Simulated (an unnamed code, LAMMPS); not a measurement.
# Glassy Ca3Al2Si3O12 (120 atoms): cost and accuracy of settings, part 4 of 4

One fixed geometry of glassy Ca3Al2Si3O12 (120 atoms) is solved on a ladder of settings. A setting counts as converged where the r.m.s. difference of forces stays under 1 % of the r.m.s. force.

unnamed code; Kohn-Sham DFT, PBE, PAW (set soft_2), plane waves.

The cell: 12 Al, 18 Ca, 72 O and 18 Si. The quench rate of 10 K/ps is many orders above laboratory rates. The starting topology of bonds comes from the classical model. Only the Γ point is sampled in the main run, in a cell whose shortest periodic width is 12 Å.

So far. Step 10 (K-mesh 2×2×2): Forces differ from the reference by 2.4 meV/Å r.m.s., 0.16 % of their size, well within a tolerance of 1 %; the energy by -0.39 meV/atom. It took 4.8 min and 9 cycles; the reference's time can't be set against it, since the two runs asked for unlike analyses. Step 11 (Cutoff 600 eV): Forces differ from the reference by 0.44 meV/Å r.m.s., 0.029 % of their size, well within a tolerance of 1 %; the energy by -3.4 meV/atom.

### 14. Local order

These statistics describe the geometry on which the runs were made.

Density 2.83 g/cm³, 13.23 Å³ an atom.

g(r), total and by pair (bins of 0.2 Å):

| r (Å) | total | O-O | O-Ca | O-Si | O-Al | Ca-Ca | Ca-Si |
| --- | --- | --- | --- | --- | --- | --- | --- |
| 1.40 | 0.04 | 0.00 | 0.00 | 0.22 | 0.00 | 0.00 | 0.00 |
| 1.60 | 2.45 | 0.00 | 0.00 | 12.05 | 2.35 | 0.00 | 0.00 |
| 1.80 | 1.22 | 0.00 | 0.00 | 1.29 | 8.21 | 0.00 | 0.00 |
| 2.00 | 0.13 | 0.00 | 0.00 | 0.00 | 1.10 | 0.00 | 0.00 |
| 2.20 | 0.12 | 0.00 | 0.68 | 0.00 | 0.00 | 0.00 | 0.00 |
| 2.40 | 0.79 | 0.20 | 4.00 | 0.00 | 0.00 | 0.00 | 0.00 |
| 2.60 | 1.86 | 3.79 | 2.62 | 0.00 | 0.11 | 0.00 | 0.00 |
| 2.80 | 0.87 | 1.81 | 0.87 | 0.12 | 0.09 | 0.00 | 0.24 |
| 3.00 | 0.97 | 1.33 | 0.49 | 0.32 | 0.25 | 1.72 | 1.09 |
| 3.20 | 0.90 | 0.86 | 0.61 | 0.52 | 0.21 | 0.72 | 2.25 |
| 3.40 | 1.04 | 0.91 | 0.54 | 0.76 | 1.59 | 1.67 | 3.18 |
| 3.60 | 1.00 | 0.79 | 0.79 | 1.19 | 0.79 | 1.50 | 3.30 |
| 3.80 | 0.98 | 0.53 | 0.84 | 1.45 | 1.07 | 1.35 | 3.08 |
| 4.00 | 1.13 | 0.85 | 1.27 | 1.34 | 2.01 | 0.25 | 0.73 |
| 4.20 | 1.04 | 0.58 | 0.99 | 1.44 | 2.09 | 0.89 | 0.56 |
| 4.40 | 1.04 | 0.73 | 1.24 | 1.44 | 1.40 | 0.80 | 0.70 |
| 4.60 | 0.92 | 0.96 | 1.23 | 1.21 | 0.48 | 0.74 | 0.28 |
| 4.80 | 1.04 | 1.28 | 1.31 | 0.68 | 0.73 | 1.03 | 0.60 |
| 5.00 | 1.10 | 1.38 | 1.48 | 0.64 | 0.70 | 0.32 | 0.71 |
| 5.20 | 1.02 | 1.32 | 0.97 | 0.72 | 0.67 | 0.73 | 0.86 |
| 5.40 | 0.94 | 1.18 | 0.77 | 0.75 | 0.65 | 1.21 | 0.74 |
| 5.60 | 0.95 | 1.00 | 0.75 | 1.01 | 1.05 | 0.37 | 0.69 |

Bonds by pair of elements; cutoffs follow the first minimum of g(r), held within bounds set by covalent radii, and pairs that aren't listed don't count as bonded:

| pair A-B | cutoff (Å) | bonds | mean length (Å) | spread (Å) | shortest (Å) | B about A | A about B |
| --- | --- | --- | --- | --- | --- | --- | --- |
| O-Ca | 3.08 | 112 | 2.54 | 0.201 | 2.14 | 1.56 | 6.22 |
| O-Si | 2.12 | 72 | 1.61 | 0.058 | 1.47 | 1 | 4 |
| O-Al | 2.33 | 50 | 1.78 | 0.097 | 1.65 | 0.694 | 4.17 |

How many atoms have how many bonded neighbours:

| element | mean | 2 | 3 | 4 | 5 | 6 | 7 | 8 |
| --- | --- | --- | --- | --- | --- | --- | --- | --- |
| Al | 4.17 | 0 | 0 | 10 | 2 | 0 | 0 | 0 |
| Ca | 6.22 | 0 | 0 | 0 | 3 | 10 | 3 | 2 |
| O | 3.25 | 8 | 38 | 26 | 0 | 0 | 0 | 0 |
| Si | 4 | 0 | 0 | 18 | 0 | 0 | 0 | 0 |

Oxygen atoms by the number of network formers (Si, P, Ge, B, Al, As, Ga) bound to them:

| network formers bound to O | O atoms | per cent |
| --- | --- | --- |
| 0 | 0 | 0 |
| 1 | 22 | 30.6 |
| 2 | 50 | 69.4 |

Network units: each former by its oxygen neighbours and how many of them bridge to another former:

| former | O neighbours | bridging O | atoms |
| --- | --- | --- | --- |
| Si | 4 | 1 | 1 |
| Si | 4 | 2 | 6 |
| Si | 4 | 3 | 6 |
| Si | 4 | 4 | 5 |
| Al | 4 | 3 | 1 |
| Al | 4 | 4 | 9 |
| Al | 5 | 5 | 2 |

Rings of the network by King's shortest-path rule, up to 12 atoms, one path for each pair of neighbours; H, halogens, alkali and alkaline-earth atoms are left out, and the last column divides by all other atoms, bonded or not:

| ring size (atoms) | rings | per network atom |
| --- | --- | --- |
| 4 | 1 | 0.01 |
| 6 | 2 | 0.02 |
| 8 | 1 | 0.01 |
| 10 | 6 | 0.059 |
| 12 | 8 | 0.078 |

For some of the pairs, g(r) has its first main peak near 2.6 Å (O-O), 2.4 Å (O-Ca), 1.6 Å (O-Si), 1.8 Å (O-Al) and 3.6 Å (Ca-Si). Counting bonds as in the table, 83 % of Al atoms have 4, 56 % of Ca atoms have 6, 53 % of O atoms have 3 and all Si atoms have 4 bonded neighbours. 69 % of the oxygens bridge two formers (Si and Al) and 31 % are non-bridging. Rings of 12 atoms are the most common (44 % of those counted); sizes run from 4 to 12, where the search stops.

A closer look about O70, picked at random: 15 atoms, nearest first, numbered in the order of the input, with positions taken from that point.

| atom | x | y | z | distance (Å) | bonds | Löwdin charge (e) | Fx | Fy | Fz (eV/Å) |
| --- | --- | --- | --- | --- | --- | --- | --- | --- | --- |
| O70 | 0.00 | 0.00 | 0.00 | 0.00 | 3 | -1.00 | 1.19 | -0.88 | 0.88 |
| Al10 | -1.66 | 0.32 | -0.29 | 1.71 | 4 | 1.26 | 0.30 | 1.18 | -0.97 |
| Al4 | -0.52 | -1.82 | 0.77 | 2.04 | 5 | 1.21 | -1.65 | 0.66 | -2.17 |
| Ca29 | 2.07 | 0.70 | -0.37 | 2.21 | 7 | 1.77 | -1.44 | -0.18 | 0.16 |
| O99 | -0.43 | -2.34 | -0.95 | 2.56 | 4 | -0.88 | -0.75 | -1.25 | 1.13 |
| O36 | -2.31 | -0.97 | 0.70 | 2.60 | 4 | -1.01 | -0.10 | -1.45 | 0.77 |
| O94 | -1.91 | 2.03 | 0.35 | 2.81 | 3 | -0.88 | -2.47 | -2.66 | -0.14 |
| O59 | 0.09 | -1.60 | 2.35 | 2.85 | 3 | -0.87 | -0.97 | 1.01 | 1.41 |
| O83 | 0.47 | 2.78 | -0.59 | 2.88 | 3 | -0.84 | 0.82 | -1.27 | 1.75 |
| O69 | -2.29 | 0.07 | -1.95 | 3.01 | 3 | -0.85 | 0.38 | -0.59 | 0.71 |
| O92 | 1.91 | -1.54 | -2.00 | 3.16 | 3 | -0.88 | 2.92 | 2.52 | 0.96 |
| Si118 | -0.84 | 3.17 | 0.34 | 3.29 | 4 | 1.73 | 1.56 | 0.78 | 0.34 |
| Si113 | 0.63 | -2.41 | -2.18 | 3.31 | 4 | 1.69 | -1.72 | -0.62 | -0.54 |
| O80 | 0.28 | 1.19 | 3.20 | 3.43 | 3 | -0.97 | -2.32 | -0.71 | 0.39 |
| O82 | 2.43 | -1.99 | 1.45 | 3.46 | 3 | -0.85 | -0.74 | 2.01 | 0.24 |

The column of bonds counts only the pairs O-Ca within 3.08 Å, O-Si within 2.12 Å, O-Al within 2.33 Å; other neighbours, such as metal atoms beside each other in a compound, aren't counted, and periodic images can show an atom twice.

### 15. What came out

```json
{
 "free energy per atom": "-763.4372 eV/atom",
 "pressure": "5.828 GPa",
 "r.m.s. force component": "1.515 eV/Å",
 "gap (highest filled to lowest empty level)": "3.102 eV",
 "wall time of the 9 DFT runs": "13 min"
}
```

**Reading.** Tightening the reference moves its forces by 0.033 % with a cutoff of 500 eV and 0.16 % with the k-mesh 2×2×2, within the tolerance. Of the other numerical variants, support functions low (0.051 %) stays within 1 % of the reference. Among the changes of functional, dispersion, potentials or spin set against this reference, functional r2SCAN (500 eV) moves the forces most, by 151 meV/Å r.m.s. (10.0 %). At 120 atoms the run with support functions low takes roughly 5.8 times the time of plane waves (whose run also made extra analyses, so the like-for-like ratio is larger), in 13 SCF cycles against 9. Differences between support functions and plane waves include what basis error the plane-wave run still has.

In the run with charge -1 (smearing 0.025 eV, spin polarised): the moment of 0.66 μB falls short of a whole electron because smearing spreads the odd electron over both spins. In the reference run: the highest filled and lowest empty levels differ by 3.10 eV (at Γ alone); a semilocal functional tends to put such gaps too low. In a disordered cell it changes from sample to sample, and tail or defect levels can set it. Counting bonds as in the table, 83 % of Al atoms have 4, 56 % of Ca atoms have 6, 53 % of O atoms have 3 and all Si atoms have 4 bonded neighbours. 69 % of the oxygens bridge two formers (Si and Al) and 31 % are non-bridging.

What to keep in mind: In the spin-polarised runs the search for a state of lower energy was switched off. The force components of 1.5 eV/Å r.m.s. hold both thermal displacement and the mismatch between the potential that made the cell and DFT. The pressure of 5.8 GPa is that of one thermal frame, in which the classical model's bond lengths enter as well as the volume, without the kinetic term. Charged cells carry a uniform neutralising background, with no correction for images.

Calculation beside experiment:

| quantity | measured | this cell | difference | method of the measurement |
| --- | --- | --- | --- | --- |
| nearest Ca–O distance | 2.4 Å | 2.43 Å | +1.3 % | X-ray diffraction |

The cell differs from the measured distances by up to 1.3 %. Distances of this cell are positions of the first main peak of g(r), or bond means where the peak is narrow; means over all bonds within a cutoff lie farther out for broad shells. The network comes from the model that made the cell; DFT did not move the atoms, so distances and counts test that model.

Wall times in the study that this comes from, which may hold more runs than are used here (Ca3Al2Si3O12, 120 atoms), on shared hosts:

| program | run | level | charge | k-mesh | cutoff | hardware | wall time |
| --- | --- | --- | --- | --- | --- | --- | --- |
| unnamed code | SCF and DOS | PBE | 0 | 1×1×1 | 420 eV | 4 threads of Arm Neoverse V2 | 29 s |
| unnamed code | SCF and DOS | PBE, spin-polarised | -1 | 1×1×1 | 420 eV | 4 threads of Arm Neoverse V2 | 77 s |
| unnamed code | SCF and DOS | PBE, low-accuracy support functions | 0 | 1×1×1 | 420 eV | 4 threads of Arm Neoverse V2 | 2.8 min |
| unnamed code | SCF and DOS | PBE+D3(BJ) | 0 | 1×1×1 | 420 eV | 4 threads of Arm Neoverse V2 | 28 s |
| unnamed code | SCF and DOS | PBE | 0 | 1×1×1 | 500 eV | 4 threads of Arm Neoverse V2 | 36 s |
| unnamed code | SCF and DOS | revPBE | 0 | 1×1×1 | 420 eV | 4 threads of Arm Neoverse V2 | 28 s |
| unnamed code | SCF and DOS | r2SCAN | 0 | 1×1×1 | 500 eV | 4 threads of Arm Neoverse V2 | 64 s |
| unnamed code | SCF and DOS | PBE | 0 | 2×2×2 | 420 eV | 4 threads of Arm Neoverse V2 | 4.8 min |
| unnamed code | SCF and DOS | PBE | 0 | 1×1×1 | 600 eV | 4 threads of Arm Neoverse V2 | 44 s |

[Logs are printed without paths, hosts, clocks, repeated set-up lines and the standing remarks that a program may print on its own settings, such as how far it seeks lower states.]

[Hosts, paths, dates, database ids (printed as entryN), source tags and the programs' standing remarks are cut or masked in the printed files.]
